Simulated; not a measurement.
## Al(111) + 1 ML N (hollow) / vacuum / Al(111) under bias: current against voltage

unnamed code; plane-wave DFT, PBE, PAW files; density and current solved under bias between two reservoirs (Landauer), middle relaxed in a short slab, bulk layers laid on; PAW set soft_1.

Bulk layers are now laid under and over the relaxed middle, so that the leads repeat exactly. The density is solved on a 8×8 mesh with one point along the slab's normal, since vacuum closes the cell; the transmission takes a finer 18×18 mesh, because tunnelling weighs small parts of the zone. The current is taken at 300 K, and the energy step of 0.036 eV resolves that Fermi function; the density is filled with the wider smearing of 0.1 eV, which the coarser mesh needs. The outer part of each lead acts as a reservoir. Both signs of the bias are run because the two electrodes differ.

Input file input.yaml:

```yaml
crystal:
  lattice:
    - [2.862347037, 0.0, 0.0]
    - [-1.4311735185, 2.4788652485, 0.0]
    - [0.0, 0.0, 78.3258076936]
  atoms:
    - { symbol: Al, position: [0.6666666667, 0.3333333333, 0.0893702881] }
    - { symbol: Al, position: [0.0, 0.0, 0.1192084301] }
    - { symbol: Al, position: [0.3333333333, 0.6666666667, 0.149046572] }
    - { symbol: Al, position: [0.6666666667, 0.3333333333, 0.178884714] }
    - { symbol: Al, position: [0.0, 0.0, 0.208722856] }
    - { symbol: Al, position: [0.3333333333, 0.6666666667, 0.2385609979] }
    - { symbol: Al, position: [0.6666666667, 0.3333333333, 0.2683991399] }
    - { symbol: Al, position: [0.0, 0.0, 0.2982372818] }
    - { symbol: Al, position: [0.3333333333, 0.6666666667, 0.3280754238] }
    - { symbol: Al, position: [0.6666666667, 0.3333333333, 0.3579135658] }
    - { symbol: Al, position: [0.0, 0.0, 0.3877517077] }
    - { symbol: Al, position: [0.3333333333, 0.6666666667, 0.4175898497] }
    - { symbol: Al, position: [0.6666666667, 0.3333333333, 0.4478163128] }
    - { symbol: Al, position: [0.0, 0.0, 0.4809994313] }
    - { symbol: "N", position: [0.6666666667, 0.3333333333, 0.4853921126] }
    - { symbol: Al, position: [0.0, 0.0, 0.551952591] }
    - { symbol: Al, position: [0.3333333333, 0.6666666667, 0.5824101503] }
    - { symbol: Al, position: [0.6666666667, 0.3333333333, 0.6122482923] }
    - { symbol: Al, position: [0.0, 0.0, 0.6420864342] }
    - { symbol: Al, position: [0.3333333333, 0.6666666667, 0.6719245762] }
    - { symbol: Al, position: [0.6666666667, 0.3333333333, 0.7017627182] }
    - { symbol: Al, position: [0.0, 0.0, 0.7316008601] }
    - { symbol: Al, position: [0.3333333333, 0.6666666667, 0.7614390021] }
    - { symbol: Al, position: [0.6666666667, 0.3333333333, 0.791277144] }
    - { symbol: Al, position: [0.0, 0.0, 0.821115286] }
    - { symbol: Al, position: [0.3333333333, 0.6666666667, 0.850953428] }
    - { symbol: Al, position: [0.6666666667, 0.3333333333, 0.8807915699] }
    - { symbol: Al, position: [0.0, 0.0, 0.9106297119] }
kpoints:
  mp_grid: { grid: [8, 8, 1] }
hamiltonian:
  xc: pbe
  pseudopotentials: { kind: paw, paw: { folder: soft_1 } }
scf:
  occupations: { method: fermi_dirac, width: 0.1 }
  max_iter: 80
output:
  current_voltage:
    leads: [[4, 5], [22, 23]]
    bias: [0.5, -0.5, 1.0, -1.0]
    kmesh: [18, 18]
    de: 0.036
    electrode_ends: [14, 15]
  write_potential: true
  write_density: true
  volumetric_format: npy
  elf: true
```

Launch:

```bash
> dft run input.yaml --threads 8 --pin off --max-ram 14336MiB --backend cpu --events-out ev --progress --plain --runs-dir out
```

Before running it: what should come out for the current through one cell against bias; and transmission per spin, zone mean against energy?

Where no state propagates through the middle region, electrons only tunnel, and the transmission drops by orders of magnitude.

ELF in the ca plane at fractional y = 0.333, with atoms of Al and N within 0.2 Å of it. It is the smooth field of the valence electrons, not physical close to the nuclei.

By hand: at 1 V the transmission averages 0.00616 per spin between −V/2 and V/2, so I ≈ G0 T V = 7.748×10⁻⁵ S × 0.00616 × 1 V = 4.8e-7 A, against 4.8e-7 A from the program's sum.

This step gave:

| Property | Result |
| --- | --- |
| conductance at 0 V | 6.46e12 S/m² |
| conductance at 0 V per cell | 0.005911 G₀ |
| current at 0.5 V | 2.24e-7 A |
| voltage drop at 0.5 V | 0.4967 V |
| current at -0.5 V | -1.98e-7 A |
| voltage drop at -0.5 V | -0.4970 V |
| current at 1 V | 4.77e-7 A |
| voltage drop at 1 V | 0.9935 V |
| current at -1 V | -3.75e-7 A |
| voltage drop at -1 V | -0.9943 V |
| cell area | 7.095 Å² |
| I/V at the lowest positive bias, per cell | 0.005777 G₀ |

Cell area 7.095 Å². The current through one cell, I by bias:

| bias (V) | current through one cell, I (nA) |
| --- | --- |
| -1.000 | -375 |
| -0.500 | -198 |
| 0.000 | 0 |
| 0.500 | 224 |
| 1.000 | 477 |

Curves for up to five of the biases; the window between the two Fermi levels is ±V/2. Transmission per spin, zone mean against energy, zero at the mean Fermi level; read off at these points:

| energy (eV) | 0 V | 0.5 V | -0.5 V | 1 V | -1 V |
| --- | --- | --- | --- | --- | --- |
| -0.792 | - | - | - | 0.00472 | 0.00342 |
| -0.720 | - | - | - | 0.00451 | 0.00354 |
| -0.648 | - | - | - | 0.00468 | 0.00353 |
| -0.612 | - | - | - | 0.00476 | 0.00356 |
| -0.540 | - | 0.00459 | 0.00423 | 0.00484 | 0.00364 |
| -0.468 | - | 0.00457 | 0.00455 | 0.00505 | 0.00383 |
| -0.396 | - | 0.00473 | 0.00438 | 0.00509 | 0.00398 |
| -0.360 | - | 0.00483 | 0.00435 | 0.00553 | 0.00406 |
| -0.288 | 0.00485 | 0.00498 | 0.00457 | 0.00523 | 0.00415 |
| -0.216 | 0.00476 | 0.00563 | 0.00485 | 0.00542 | 0.00455 |
| -0.144 | 0.00488 | 0.00540 | 0.00475 | 0.00563 | 0.00451 |
| -0.108 | 0.00496 | 0.00550 | 0.00484 | 0.00576 | 0.00452 |
| -0.036 | 0.00510 | 0.00569 | 0.00487 | 0.00595 | 0.00480 |
| 0.000 | 0.00519 | 0.00581 | 0.00490 | 0.00601 | 0.00508 |
| 0.036 | 0.0223 | 0.00576 | 0.00506 | 0.00611 | 0.00495 |
| 0.108 | 0.00558 | 0.00582 | 0.00516 | 0.00645 | 0.00493 |
| 0.144 | 0.00562 | 0.00589 | 0.00523 | 0.00652 | 0.00508 |
| 0.216 | 0.00570 | 0.00604 | 0.00539 | 0.00698 | 0.00516 |
| 0.288 | 0.00609 | 0.00651 | 0.00617 | 0.00686 | 0.00527 |
| 0.360 | - | 0.00660 | 0.00582 | 0.00690 | 0.00547 |
| 0.396 | - | 0.00668 | 0.00594 | 0.00696 | 0.00556 |
| 0.468 | - | 0.00695 | 0.00613 | 0.00713 | 0.00576 |
| 0.540 | - | 0.00724 | 0.00639 | 0.00777 | 0.00614 |
| 0.612 | - | - | - | 0.00791 | 0.00632 |
| 0.648 | - | - | - | 0.00791 | 0.00635 |
| 0.720 | - | - | - | 0.00807 | 0.00658 |
| 0.792 | - | - | - | 0.00865 | 0.00692 |

Open channels of the leads at 0 V, zone mean against energy, zero at the Fermi level:

| energy (eV) | channels left | channels right |
| --- | --- | --- |
| -0.288 | 1.28 | 1.28 |
| -0.252 | 1.28 | 1.28 |
| -0.216 | 1.28 | 1.28 |
| -0.180 | 1.28 | 1.28 |
| -0.144 | 1.35 | 1.35 |
| -0.108 | 1.35 | 1.32 |
| -0.072 | 1.32 | 1.32 |
| -0.036 | 1.32 | 1.32 |
| 0.000 | 1.34 | 1.34 |
| 0.036 | 1.37 | 1.37 |
| 0.072 | 1.37 | 1.37 |
| 0.108 | 1.37 | 1.37 |
| 0.144 | 1.37 | 1.37 |
| 0.180 | 1.30 | 1.30 |
| 0.216 | 1.37 | 1.37 |
| 0.252 | 1.37 | 1.37 |
| 0.288 | 1.41 | 1.43 |

Table of Hartree potential energy less that at 0 V, planar mean by z:

| z (Å) | 0.5 V (eV) | -0.5 V (eV) | 1 V (eV) | -1 V (eV) |
| --- | --- | --- | --- | --- |
| 0 | -0.0162 | -0.00166 | -0.0226 | 0.00319 |
| 5 | 0.222 | -0.232 | 0.445 | -0.459 |
| 10 | 0.245 | -0.242 | 0.488 | -0.485 |
| 15 | 0.244 | -0.244 | 0.487 | -0.488 |
| 20 | 0.244 | -0.238 | 0.486 | -0.478 |
| 25 | 0.244 | -0.242 | 0.487 | -0.485 |
| 30 | 0.244 | -0.243 | 0.487 | -0.487 |
| 35 | 0.243 | -0.242 | 0.485 | -0.484 |
| 40 | 0.0448 | -0.0389 | 0.0915 | -0.0753 |
| 45 | -0.254 | 0.256 | -0.509 | 0.511 |
| 50 | -0.255 | 0.257 | -0.511 | 0.513 |
| 55 | -0.252 | 0.256 | -0.505 | 0.512 |
| 60 | -0.254 | 0.257 | -0.510 | 0.513 |
| 65 | -0.256 | 0.257 | -0.513 | 0.513 |
| 70 | -0.253 | 0.257 | -0.509 | 0.513 |
| 75 | -0.178 | 0.161 | -0.343 | 0.324 |

Valence density in the ca plane at fractional y = 0.333, with atoms of Al and N within 0.2 Å of it.

Values in e/Å³, 5 rows by 16 columns, each cell a mean:
```
0.2 0.2 0.2 0.2 0.2 0.1 0.2 0.6 1.7 0.2 0.0 0.0 0.1 0.2 0.1 0.2
0.2 0.1 0.1 0.2 0.2 0.1 0.2 0.9 3.0 0.3 0.0 0.0 0.1 0.2 0.1 0.2
0.2 0.2 0.2 0.2 0.2 0.1 0.2 0.6 1.7 0.2 0.0 0.0 0.1 0.2 0.1 0.2
0.2 0.2 0.2 0.2 0.2 0.2 0.1 0.2 0.3 0.1 0.0 0.0 0.1 0.2 0.2 0.2
0.2 0.2 0.2 0.2 0.2 0.2 0.1 0.2 0.3 0.1 0.0 0.0 0.1 0.2 0.2 0.2
```
Columns run along c (16.0 Å, from fractional 0.38 to 0.59 of the cell), rows up along a (2.9 Å). Atoms in or near the plane, at fractional coordinates: Al at (0.45, 0.67), N at (0.49, 0.67).

Electrostatic potential energy in the ca plane at fractional y = 0.333, with atoms of Al and N within 0.2 Å of it. With pseudopotentials it is smooth inside the atoms' cores, unlike the true potential.

Values in eV, 5 rows by 16 columns, each cell a mean:
```
  3   6   5   4  -1  -7   1   3  -6  10  10  10   7   3   6   4
  6   7   7   7  -4   7  -2   0 -12   8  10  10   9   6   8   7
  3   6   5   4  -1  -7   1   3  -6  10  10  10   7   3   6   4
 -5   2  -1  -2   5   2   6  -1   0   9  10  10   5  -6   3  -2
 -5   2  -1  -2   5   2   6  -1   0   9  10  10   5  -6   3  -2
```
Columns run along c (16.0 Å, from fractional 0.38 to 0.59 of the cell; values clipped at the 3rd and 97th percentile), rows up along a (2.9 Å). Atoms in or near the plane, at fractional coordinates: Al at (0.45, 0.67), N at (0.49, 0.67).

Ten even steps from '0' (0.00) to '9' (0.85), each cell a mean:
```
77654456776665346534699997410000246887644566
76643345677762112544786698520000246787533346
66542235667761431544772388630000146777532345
77643345677762113534787798520000246787533356
77665556776665456533699986310000247888654566
66666676666556787532356642100000257887666676
55677776566546787532111211000000257876666776
66666666666556787533467753100000257887666676
```
Columns run along c (16.0 Å, from fractional 0.38 to 0.59 of the cell), rows up along a (2.9 Å). Atoms in or near the plane, at fractional coordinates: Al at (0.45, 0.67), N at (0.49, 0.67).

Wall times in the study that this comes from, which may hold more runs than are used here (PBE, cutoff 420 eV), all on 8 threads of Arm Neoverse N1, shared host:

| run | formula | atoms | k-mesh | wall time |
| --- | --- | --- | --- | --- |
| relaxation of atoms | Al8N | 9 | 10×10×1 | 28 s |
| SCF and current under bias | Al27N | 28 | 8×8×1 | 5.6 min |

[Logs are printed without paths, hosts, clocks, repeated set-up lines and the standing remarks that a program may print on its own settings, such as how far it seeks lower states.]

[Hosts, paths, dates, database ids (printed as entryN), source tags and the programs' standing remarks are cut or masked in the printed files.]
